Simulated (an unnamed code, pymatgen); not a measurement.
# What does CdH₂S₂ look like in a diffractometer?

Space group P-3m1 (no. 164), a = 4.1243 Å, c = 5.6571 Å.

```
site  atom    x    y       z
  1a    Cd    0    0       0
  2d     S  1/3  2/3  0.2206
  2d     H  1/3  2/3  0.4615
```

A made-up structure: cell and coordinates come from a PBEsol relaxation of a made-up starting structure.

Q: Which lines appear with Cu Kα (mean) X-rays, λ = 1.54184 Å between 10° and 70°, and how strong are they (lines of intensity 0.1 or more; isotropic B of 0.22 Å² (Cd), 0.26 Å² (S) and 0.41 Å² (H))?

| 2θ (°) | d (Å) | I | hkl |
| --- | --- | --- | --- |
| 15.665 | 5.6571 | 76.8 | 001 |
| 24.929 | 3.5717 | 30.5 | 100 |
| 29.578 | 3.0202 | 100.0 | 011 |
| 31.632 | 2.8286 | 2.7 | 002 |
| 40.689 | 2.2174 | 55.5 | 012 |
| 43.906 | 2.0621 | 34.3 | 110 |
| 46.895 | 1.9374 | 26.6 | 111 |
| 48.262 | 1.8857 | 1.7 | 003 |
| 51.148 | 1.7859 | 4.5 | 200 |
| 53.831 | 1.7030 | 16.6 | 201 |
| 55.071 | 1.6676 | 20.0 | 103 |
| 55.116 | 1.6663 | 3.5 | 112 |
| 61.397 | 1.5101 | 15.1 | 202 |
| 66.062 | 1.4143 | 2.5 | 004 |
| 67.281 | 1.3916 | 3.5 | 113 |
| 69.648 | 1.3500 | 3.3 | 210 |

The strongest lines are 011 at 29.58°, 001 at 15.66° and 012 at 40.69°. Calculated with pymatgen: kinematic powder X-ray diffraction, neutral independent atoms without anomalous dispersion, Lorentz-polarisation factor of an unpolarised beam without monochromator. In this Laue class inequivalent planes fall at the same angle; a line is named by one strong member, which may differ between radiations.

Intensity goes as |F|² × multiplicity × Lorentz-polarisation factor, with F = Σ f exp(−B s²) × Σ exp 2πi(hx + ky + lz) over the elements, s = sin θ/λ (f in electrons):

| hkl | s (Å⁻¹) | Cd: f·T × phase sum | S: f·T × phase sum | H: f·T × phase sum | abs F | m | LP | I |
| --- | --- | --- | --- | --- | --- | --- | --- | --- |
| 011 | 0.166 | 40.76 × (1.00) | 12.01 × (1.52) | 0.58 × (1.39) | 59.8 | 6 | 27.9 | 100.0 |
| 002 | 0.177 | 40.06 × (1.00) | 11.67 × (-1.86) | 0.55 × (1.77) | 19.3 | 2 | 24.1 | 3.0 |
| 004 | 0.354 | 29.69 × (1.00) | 8.04 × (1.48) | 0.17 × (1.13) | 41.8 | 2 | 4.7 | 2.7 |

For 011, |F| is 91 % of what all atoms in phase would give; for 002 it is 30 %.

Measured cost of the runs behind these results (CdH2S2), all on 4 threads of Arm Neoverse V2, shared host:

| program | run | level | atoms | k-mesh | cutoff | wall time |
| --- | --- | --- | --- | --- | --- | --- |
| pymatgen | X-ray powder pattern | – | – | – | – | 1.2 s |
| unnamed code | cell relaxation | PBEsol | 5 | 8×8×5 | 420 eV | 6.7 s |

[Logs are printed without paths, hosts, clocks, repeated set-up lines and the standing remarks that a program may print on its own settings, such as how far it seeks lower states.]

[A formula made up here can match a known compound.]
